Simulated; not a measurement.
**A ladder of settings on random alloy of the zinc-blende GaP-InP line, x = 0.75 (64 atoms)**

One fixed geometry of random alloy of the zinc-blende GaP-InP line, x = 0.75 (64 atoms) is solved on a ladder of settings. A setting counts as converged where the r.m.s. difference of forces stays under 1 % of the r.m.s. force.

Main program and level: unnamed code; Kohn-Sham DFT, PBE, PAW (set soft_2), plane waves.

### 1. The starting structure

The cell holds 64 atoms: 8 Ga, 32 P and 24 In. Its edges and angles: a = 11.695 Å, b = 11.695 Å, c = 11.695 Å, α = 90.0°, β = 90.0°, γ = 90.0°. It derives from GaP and InP. Zinc-blende GaP-InP: 64 atoms, 24 of 32 Ga sites given to In at random, cell and internal coordinates interpolated linearly between the end members (Vegard's rule); not relaxed, displaced by a Gaussian of 0.02 Å. Lattice constants are starting values near those of PBE.

What the set-up can't give: The host structure and its lattice constant were typed by rule, without a check against the phase diagram. Sampling is at Γ alone, for a cell whose shortest periodic width is 12 Å.

### 2. Plane-wave single point

This run is the reference for what follows, at a cutoff of 420 eV.

The input, input.yaml:

```yaml
crystal:
  lattice:
    - [11.695, 0.0, 0.0]
    - [0.0, 11.695, 0.0]
    - [0.0, 0.0, 11.695]
  atoms:
    - { symbol: Ga, position: [0.00278, 0.99895, 0.9991] }
    - { symbol: P, position: [0.12317, 0.12648, 0.12106] }
    - { symbol: In, position: [0.00298, 0.2487, 0.25055] }
    - { symbol: P, position: [0.12457, 0.3775, 0.37148] }
    - { symbol: In, position: [0.24945, 0.99934, 0.25194] }
    - { symbol: P, position: [0.37312, 0.12471, 0.3735] }
    - { symbol: Ga, position: [0.25007, 0.251, 0.99812] }
    - { symbol: P, position: [0.37696, 0.37654, 0.12586] }
    - { symbol: Ga, position: [0.00154, 0.99883, 0.49979] }
    - { symbol: P, position: [0.1234, 0.12454, 0.62591] }
    - { symbol: In, position: [0.99882, 0.24932, 0.74882] }
    - { symbol: P, position: [0.12355, 0.37385, 0.87498] }
    - { symbol: Ga, position: [0.24809, 0.0004, 0.75284] }
    - { symbol: P, position: [0.37627, 0.12467, 0.87348] }
    - { symbol: In, position: [0.24872, 0.25289, 0.50009] }
    - { symbol: P, position: [0.37391, 0.37533, 0.62859] }
    - { symbol: In, position: [0.00021, 0.50106, 0.00051] }
    - { symbol: P, position: [0.1244, 0.62305, 0.1244] }
    - { symbol: Ga, position: [0.99964, 0.751, 0.25143] }
    - { symbol: P, position: [0.12659, 0.87549, 0.37651] }
    - { symbol: In, position: [0.24871, 0.50214, 0.25088] }
    - { symbol: P, position: [0.37449, 0.62584, 0.37487] }
    - { symbol: In, position: [0.25194, 0.7526, 0.00374] }
    - { symbol: P, position: [0.37261, 0.87253, 0.12414] }
    - { symbol: In, position: [0.00027, 0.5015, 0.50054] }
    - { symbol: P, position: [0.12154, 0.62448, 0.62642] }
    - { symbol: In, position: [0.00039, 0.7513, 0.74962] }
    - { symbol: P, position: [0.12466, 0.87532, 0.8757] }
    - { symbol: Ga, position: [0.25034, 0.5002, 0.74885] }
    - { symbol: P, position: [0.37565, 0.62521, 0.87693] }
    - { symbol: In, position: [0.25205, 0.75032, 0.49936] }
    - { symbol: P, position: [0.37391, 0.87572, 0.62513] }
    - { symbol: In, position: [0.49941, 7.0e-05, 0.99894] }
    - { symbol: P, position: [0.62619, 0.12424, 0.12709] }
    - { symbol: In, position: [0.50069, 0.25102, 0.24813] }
    - { symbol: P, position: [0.62529, 0.37627, 0.37337] }
    - { symbol: In, position: [0.74954, 6.0e-05, 0.24765] }
    - { symbol: P, position: [0.87554, 0.12645, 0.37353] }
    - { symbol: In, position: [0.7506, 0.24776, 0.99993] }
    - { symbol: P, position: [0.87224, 0.37692, 0.1257] }
    - { symbol: In, position: [0.49996, 0.99867, 0.50218] }
    - { symbol: P, position: [0.62836, 0.12182, 0.62711] }
    - { symbol: In, position: [0.50278, 0.25058, 0.74795] }
    - { symbol: P, position: [0.62648, 0.37469, 0.87397] }
    - { symbol: In, position: [0.7479, 0.00094, 0.75136] }
    - { symbol: P, position: [0.87393, 0.12589, 0.87304] }
    - { symbol: In, position: [0.75137, 0.25008, 0.49968] }
    - { symbol: P, position: [0.87483, 0.37649, 0.62628] }
    - { symbol: Ga, position: [0.50091, 0.50024, 0.00013] }
    - { symbol: P, position: [0.62606, 0.6254, 0.12617] }
    - { symbol: Ga, position: [0.49947, 0.74584, 0.25178] }
    - { symbol: P, position: [0.62874, 0.87575, 0.37483] }
    - { symbol: In, position: [0.74977, 0.4998, 0.25003] }
    - { symbol: P, position: [0.87308, 0.62412, 0.37329] }
    - { symbol: In, position: [0.75043, 0.74949, 0.00085] }
    - { symbol: P, position: [0.8747, 0.87669, 0.12537] }
    - { symbol: In, position: [0.50375, 0.49676, 0.49889] }
    - { symbol: P, position: [0.62654, 0.62932, 0.62457] }
    - { symbol: In, position: [0.50007, 0.74961, 0.75228] }
    - { symbol: P, position: [0.62451, 0.87616, 0.87445] }
    - { symbol: In, position: [0.74782, 0.50054, 0.75086] }
    - { symbol: P, position: [0.87721, 0.62481, 0.87394] }
    - { symbol: In, position: [0.75096, 0.75041, 0.50048] }
    - { symbol: P, position: [0.87487, 0.87698, 0.62563] }
kpoints:
  mp_grid: { grid: [1, 1, 1] }
hamiltonian:
  xc: pbe
scf:
  occupations: { method: fermi_dirac, width: 0.05 }
output:
  forces: true
  stress: true
  populations: intrinsic
  dos:
    method: { smearing: { sigma: 0.1 } }
    de: 0.1
    projected: { site_lists: { Ga: [Ga], In: [In], P: [P] } }
  eigenvalues: true
  write_density: true
  write_potential: true
  volumetric_format: npy
  elf: true
```

Launch:

```bash
dft run input.yaml --threads 4 --pin off --max-ram 8192MiB --backend cpu --events-out ev --progress --plain --runs-dir out
```

Numbers of over 12 decimals in the logs are rounded to 6 here.

The program printed:

```text
Engine: dft, aarch64-unknown-linux-gnu
Pseudopotentials: kind: paw
Pseudopotential: Ga, paw, valence charge 13, recommended cutoff 420 eV (normal), Ga.paw
Pseudopotential: P, paw, valence charge 5, recommended cutoff 420 eV (normal), P.paw
Pseudopotential: In, paw, valence charge 13, recommended cutoff 420 eV (normal), In.paw
[... 5 lines on functional and potentials left out ...]
Crystal: 64 atoms, lattice volume = 1599.561 Å³
Basis set: ecut = 420 eV, 31343 PW (Γ), exchange–correlation on 160×160×160 points (8 copies of the dense FFT grid, shifted against one another)
Bands: 352, of which v1, the nominal top of the filled ones, is band 288 counted from 1 (287 counted from 0)
Symmetry: 1 space group operations
Space group: P1 (ITA 1), of the structure as read, at distance tolerance 1.2e-4 Å
k-points: 1
[... 7 lines on functional and potentials left out ...]
Initial density: superposition of atomic densities (neutral atoms: chi_scale 0, normalization atom), corrected by the library's trained network
Initial wavefunctions: pseudopotential atomic-orbital guess
Functional: x = pbe(κ = 0.804, μ = 0.219515), c = pbe(β = 0.066725)
SCF iter   1: F=—  HF=-188805.209866 eV  |F-HF|=—  |Δ(HF+E_count)|=         —  Δρ=9.97e-4  dr2=1.75e-2  ethr=1.77e-3  ⟨swp⟩=7.0  Hψ=1494  notcnv=0  defer=41
preconditioner: auto → Resta (q_TF=auto, 2.301 Å⁻¹)  ε∞=3.8  [insulator: Δε(μ)=0.573 eV  Ē_g=13.341 eV  σ=0.050 eV  W_gap=0.99  n_scr=340 (ndim 8)  ℏωp=22.3 eV  f_vac=0.025  D(μ)=0.38/eV (n_scr^D=0)  ε∞_Penn≈3.8]
SCF iter   2: F=—  HF=-188805.178284 eV  |F-HF|=—  |Δ(HF+E_count)|=   3.16e-2  Δρ=4.58e-4  dr2=3.58e-3  ethr=3.03e-6  ⟨swp⟩=3.0  Hψ=764  notcnv=0  defer=46
SCF iter   3: F=—  HF=-188805.179486 eV  |F-HF|=—  |Δ(HF+E_count)|=   1.20e-3  Δρ=2.13e-4  dr2=5.51e-4  ethr=6.22e-7  ⟨swp⟩=2.0  Hψ=587  notcnv=0  defer=46
SCF iter   4: F=—  HF=-188805.179356 eV  |F-HF|=—  |Δ(HF+E_count)|=   1.31e-4  Δρ=7.30e-5  dr2=1.10e-4  ethr=9.57e-8  ⟨swp⟩=2.0  Hψ=593  notcnv=0  defer=46
SCF iter   5: F=—  HF=-188805.179453 eV  |F-HF|=—  |Δ(HF+E_count)|=   9.70e-5  Δρ=2.31e-5  dr2=1.46e-5  ethr=1.92e-8  ⟨swp⟩=2.0  Hψ=556  notcnv=0  defer=46
SCF iter   6: F=—  HF=-188805.179051 eV  |F-HF|=—  |Δ(HF+E_count)|=   4.01e-4  Δρ=8.10e-6  dr2=1.91e-6  ethr=2.54e-9  ⟨swp⟩=2.0  Hψ=427  notcnv=0  defer=46
SCF iter   7: F=—  HF=-188805.179053 eV  |F-HF|=—  |Δ(HF+E_count)|=   1.79e-6  Δρ=2.76e-6  dr2=3.20e-7  ethr=3.32e-10  ⟨swp⟩=3.0  Hψ=603  notcnv=0  defer=46
SCF iter   8: F=-188805.179053 eV  HF=-188805.179053 eV  |F-HF|=6.88e-8  |Δ(HF+E_count)|=   1.83e-7  Δρ=1.33e-6  dr2=6.75e-8  ethr=1.74e-11  ⟨swp⟩=23.0  Hψ=3446  notcnv=0
SCF 1 converged in 8 iterations: F = -188805.179053 eV  dr2 = 6.75e-8
  greatest PAW one-centre occupation: 0.995 electrons in one spin orbital (limit 2), on the Ga atom at site 50 (counted from 0), in its partial waves of l = 2
SCF converged after 8 iterations
Free energy (F): -188805.179053 eV
Harris-Foulkes:  -188805.179053 eV  (|F-HF|=6.88e-8)
Internal energy: -188805.172034 eV  (E = F + TS)
E sigma→0 (E₀):  -188805.175544 eV
Entropy (-TS):   -0.007019 eV (-0.110 meV/atom)
Fermi energy:    6.862804 eV
--- Per-component energies (eV) ---
  E_band       = -1964.258725
  E_kinetic    = 8996.279408
  E_local      = -52191.634683  (includes V_loc(G=0)·N_el)
  E_nonlocal   = 13309.799607
  E_hartree    = 21782.676774
  E_xc         = -7666.281693
  E_vxc        = -4765.052144  (∫ρ·V_xc dr)
  E_paw        = -133889.114648  (= ΣΔE_a)
  E_vpaw       = -10879.009066  (= ΣTr[D̂ρ^β])
  E_aug_tail   = -0.000287  (compensation charges beyond the density's cutoff)
  E_ewald      = -39146.896513
  E_smearing   = -0.007019  (= −TS)
  E_closure    = 0.000000  (closes the sum)
  Σ components = -188805.179053   (vs F -188805.179053, Δ=0.00e0)
--- Forces (eV/Å), atoms counted from 1 ---
  atom   1  Ga    -0.24730553     0.15772061    -0.05524152
  atom   2  P      0.39778668    -0.26977421    -0.97398403
  atom   3  In    -0.37528244     0.23703908    -0.30649080
  atom   4  P      0.01932951    -0.11761237     0.46535176
  atom   5  In    -0.11228370     0.12548730    -0.50413078
  atom   6  P      0.31718615     0.22013412     0.29573486
  atom   7  Ga     0.05696881     0.00260635    -0.03847679
  atom   8  P     -0.24100033     0.06160048    -1.36526488
  atom   9  Ga    -0.16100382     0.10986501     0.06006806
  atom  10  P      0.21524206    -1.19566024    -0.19504333
  atom  11  In     0.05105197     0.04535003     0.07826784
  atom  12  P      1.35730157     0.11560784    -0.04928591
  atom  13  Ga     0.04357778     0.03571015    -0.15689416
  atom  14  P     -1.30238931     0.16032159     0.00856235
[...]
atom  63  In     0.23351620     0.13718790    -0.14198754
  atom  64  P      0.63686109     0.54973976    -0.65632015
  max |Σ_I F_I| component: 7.89e-6 eV/Å
--- Stress (GPa, compression-positive) ---
        0.757475       0.085812      -0.021909
        0.085812       0.816391       0.120097
       -0.021909       0.120097       0.821924
  P = ⅓ Tr σ = 0.7986 GPa (7.986 kbar)
--- Band table (eV) ---
  k-point 0: bands = ["-8.0295", "-8.0276", "-8.0264", "-8.0238", [... 336 levels ...], "11.2425", "11.2594", "11.2744", "11.2827", "11.2990", "11.3176", "11.5029", "11.5689", "11.5871", "11.6144", "11.6264", "11.6367"]
--- intrinsic populations: 64 sites ---
  site symbol       q [e]
     0     Ga     12.9130
     1      P      5.1834
     2     In     12.7105
[...]
63      P      5.2403
  spilling = 0.000000 (of n_electrons = 576.000000)
```

Run time: 24 s. Hardware: 4 threads of Arm Neoverse V2, shared host; peak memory 1.9 GiB.

In the SCF lines HF is the Harris–Foulkes energy and dr2 the Hartree energy of the density residual, in eV; the loop may stop once dr2 is under the threshold and the program's other checks hold. Hψ counts applications of the Hamiltonian.

The run gave:

- free energy: -188805.1791 eV
- free energy per atom: -2950.0809 eV/atom
- SCF cycles: 8
- pressure: 0.7986 GPa
- r.m.s. force component: 0.4703 eV/Å
- longest force: 1.617 eV/Å
- Fermi energy: 6.863 eV
- gap (highest filled to lowest empty level): 0.5644 eV

The r.m.s. force component of 0.47 eV/Å and the pressure of 0.80 GPa set the scale for the differences below.

### 3. Support functions medium

With localised support functions most steps grow linearly with size, though the diagonalisation grows faster unless the density matrix is cut; this run measures error and cost at this size.

This step: Kohn-Sham DFT, PBE, PAW (set soft_2), localised support functions (medium).

input.yaml, the sections that differ from step 2:

```yaml
scf:
  occupations: { method: fermi_dirac, width: 0.05 }
  eigensolver: { kind: { support_functions: { accuracy: medium } } }
  max_iter: 150
output:
  forces: true
  stress: true
  populations: true
  dos:
    method: { smearing: { sigma: 0.15 } }
    de: 0.1
    projected: { site_lists: { Ga: [Ga], In: [In], P: [P] } }
  eigenvalues: true
# crystal, kpoints, hamiltonian: as in step 2
```

The program printed:

```text
Warning: scf.eigensolver.kind.support_functions: disabling space-group detection — the functions' gradient is summed over unrotated k-points, so no spatial operation reduces the k-mesh or symmetrises the density; time reversal is kept, so that k and −k are solved as one point where they differ and the mesh holds both, and exact exchange and, on two spinor components, a DFT+U term hold to it where the run has them: [...]
settings of this run that can trade accuracy for cost: scf.eigensolver.kind.support_functions [...]
[...]
Crystal: 64 atoms, lattice volume = 1599.561 Å³
Basis set: ecut = 420 eV, 31343 PW (Γ), exchange–correlation on 160×160×160 points (8 copies of the dense FFT grid, shifted against one another)
Bands: 346, of which v1, the nominal top of the filled ones, is band 288 counted from 1 (287 counted from 0)
Symmetry: 1 space group operations
k-points: 1
[...]
SCF iter   1: F=—  HF=-188765.449047 eV  |F-HF|=—  |Δ(HF+E_count)|=         —  Δρ=3.45e-2  dr2=1.63e1  ethr=1.00e-1
[...]
SCF iter  17: F=—  HF=-188805.239762 eV  |F-HF|=—  |Δ(HF+E_count)|=   1.21e-3  Δρ=1.08e-5  dr2=1.31e-6  ethr=3.80e-10  κ⁻¹=3.6e-5(r=7)
SCF iter  18: F=-188805.240797 eV  HF=-188805.240797 eV  |F-HF|=1.61e-7  |Δ(HF+E_count)|=   1.04e-3  Δρ=2.68e-6  dr2=8.99e-8  ethr=2.27e-10
SCF 1 converged in 18 iterations: F = -188805.263297 eV  dr2 = 8.99e-8
[...]
output.dos: on the support functions the solved levels are converged up to 3.554 eV from the Fermi level, so that the curves end at 2.754 eV, below the run's highest bands: a larger scf.n_extra_bands or scf.max_iter (beside forces or a stress its default or more) can extend them
SCF converged after 18 iterations
Stability not checked: this state was not tested for a lower state beside it, because the mixer in use, unlike msr1, does not test its closes by its own steps (another_mixer; see scf.mixing.algorithm and scf.lower_state_search)
Free energy (F): -188805.263297 eV
[...]
Internal energy: -188805.256367 eV  (E = F + TS)
E sigma→0 (E₀):  -188805.259832 eV
Entropy (-TS):   -0.006930 eV (-0.108 meV/atom)
Fermi energy:    6.862917 eV
[...]
Σ components = -188805.263297   (vs F -188805.263297, Δ=0.00e0)
--- Forces (eV/Å), atoms counted from 1 ---
  atom   1  Ga    -0.24741410     0.15773341    -0.05545919
  atom   2  P      0.39782181    -0.26968010    -0.97368092
  atom   3  In    -0.37575506     0.23673356    -0.30660751
  atom   4  P      0.01947190    -0.11754908     0.46551390
[...]
atom  64  P      0.63655010     0.54936130    -0.65631976
  max |Σ_I F_I| component: 2.19e-3 eV/Å
--- Stress (GPa, compression-positive) ---
        0.758713       0.085805      -0.021920
        0.085805       0.817592       0.119888
       -0.021920       0.119888       0.823096
  P = ⅓ Tr σ = 0.7998 GPa (7.998 kbar)
--- Band table (eV) ---
[...]
--- Löwdin populations: 64 sites ---
  site symbol       q [e]
     0     Ga     12.8862
     1      P      5.1716
     2     In     12.6775
[...]
63      P      5.2290
  spilling = 0.002388 (of n_electrons = 576.000000)
[...]
```

Wall time 3.9 min (4 threads); peak memory 2.6 GiB; 15 min of CPU time.

The program notes that the band table was not solved further than the SCF left it and it switched symmetry off.

Keys that differ from the reference: support_functions.accuracy = "medium" and scf.max_iter = 150.

Forces differ from the reference by 0.25 meV/Å r.m.s., 0.053 % of their size, well within a tolerance of 1 %; the energy by -1.3 meV/atom. It took 3.9 min and 18 cycles; the reference's time can't be set against it, since the two runs asked for unlike analyses. The two runs also began from different starting densities, which bears on cycles and time.

### 4. RPW86 exchange with PBE correlation+rVV10

The model changes to rPW86 exchange with PBE correlation+rVV10: the semilocal functional is swapped along with the treatment of dispersion, so the differences belong to both.

This step: Kohn-Sham DFT, rPW86 exchange with PBE correlation+rVV10, PAW (set soft_2), plane waves.

input.yaml, the sections that differ from step 3:

```yaml
hamiltonian:
  xc: { exchange: rpw86, correlation: pbe }
  dispersion: rvv10
scf:
  occupations: { method: fermi_dirac, width: 0.05 }
output:
  forces: true
  stress: true
  populations: true
  dos:
    method: { smearing: { sigma: 0.1 } }
    de: 0.1
    projected: { site_lists: { Ga: [Ga], In: [In], P: [P] } }
  eigenvalues: true
# crystal, kpoints: as in step 3
```

The program printed:

```text
[...]
Crystal: 64 atoms, lattice volume = 1599.561 Å³
Basis set: ecut = 420 eV, 31343 PW (Γ), exchange–correlation on 180×180×180 points (8 copies of the dense FFT grid, shifted against one another)
Bands: 352, of which v1, the nominal top of the filled ones, is band 288 counted from 1 (287 counted from 0)
Symmetry: 1 space group operations
[...]
k-points: 1
[... 4 lines on functional and potentials left out ...]
rVV10 density: all electrons in the spheres
[...]
SCF iter   1: F=—  HF=-190445.083842 eV  |F-HF|=—  |Δ(HF+E_count)|=         —  Δρ=4.43e-3  dr2=2.18e-1  ethr=1.77e-3  ⟨swp⟩=7.0  Hψ=1329  notcnv=0  defer=42
[...]
SCF iter   7: F=—  HF=-190444.933646 eV  |F-HF|=—  |Δ(HF+E_count)|=   2.72e-6  Δρ=4.75e-6  dr2=5.74e-7  ethr=1.45e-9  ⟨swp⟩=2.0  Hψ=395  notcnv=0  defer=54
SCF iter   8: F=-190444.933645 eV  HF=-190444.933645 eV  |F-HF|=9.92e-8  |Δ(HF+E_count)|=   1.75e-7  Δρ=1.78e-6  dr2=7.88e-8  ethr=1.74e-11  ⟨swp⟩=18.0  Hψ=2457  notcnv=0
SCF 1 converged in 8 iterations: F = -190444.933645 eV  dr2 = 7.88e-8
[...]
SCF converged after 8 iterations
Free energy (F): -190444.933645 eV
[...]
Internal energy: -190444.904733 eV  (E = F + TS)
E sigma→0 (E₀):  -190444.919189 eV
Entropy (-TS):   -0.028912 eV (-0.452 meV/atom)
Fermi energy:    6.791075 eV
[...]
Σ components = -190444.933645   (vs F -190444.933645, Δ=0.00e0)
--- Forces (eV/Å), atoms counted from 1 ---
  atom   1  Ga    -0.24808816     0.15520396    -0.05573930
  atom   2  P      0.40208287    -0.27407304    -1.00912082
  atom   3  In    -0.37652015     0.23965302    -0.31018204
  atom   4  P      0.01663393    -0.11645704     0.46860607
[...]
atom  64  P      0.64892156     0.57069950    -0.67166760
  max |Σ_I F_I| component: 1.26e-6 eV/Å
--- Stress (GPa, compression-positive) ---
        1.381986       0.089602      -0.024873
        0.089602       1.441980       0.126587
       -0.024873       0.126587       1.447589
  P = ⅓ Tr σ = 1.4239 GPa (14.239 kbar)
--- Band table (eV) ---
[...]
--- Löwdin populations: 64 sites ---
  site symbol       q [e]
     0     Ga     12.9055
     1      P      5.1565
     2     In     12.6903
[...]
63      P      5.2166
  spilling = 0.002297 (of n_electrons = 576.000000)
```

It took 33 s on 4 threads; peak memory 2.4 GiB; 2.1 min of CPU time.

Keys that differ from the reference: hamiltonian.dispersion = "rvv10", hamiltonian.xc removed, hamiltonian.xc.correlation = "pbe" and hamiltonian.xc.exchange = "rpw86".

Forces differ from the reference by 11 meV/Å r.m.s., 2.4 % of their size; the pressure by +0.63 GPa and the gap by -0.17 eV.

(Part 1 of 3 ends here.)

[Logs are printed without paths, hosts, clocks, repeated set-up lines and the standing remarks that a program may print on its own settings, such as how far it seeks lower states.]

[Hosts, paths, dates, database ids (printed as entryN), source tags and the programs' standing remarks are cut or masked in the printed files.]
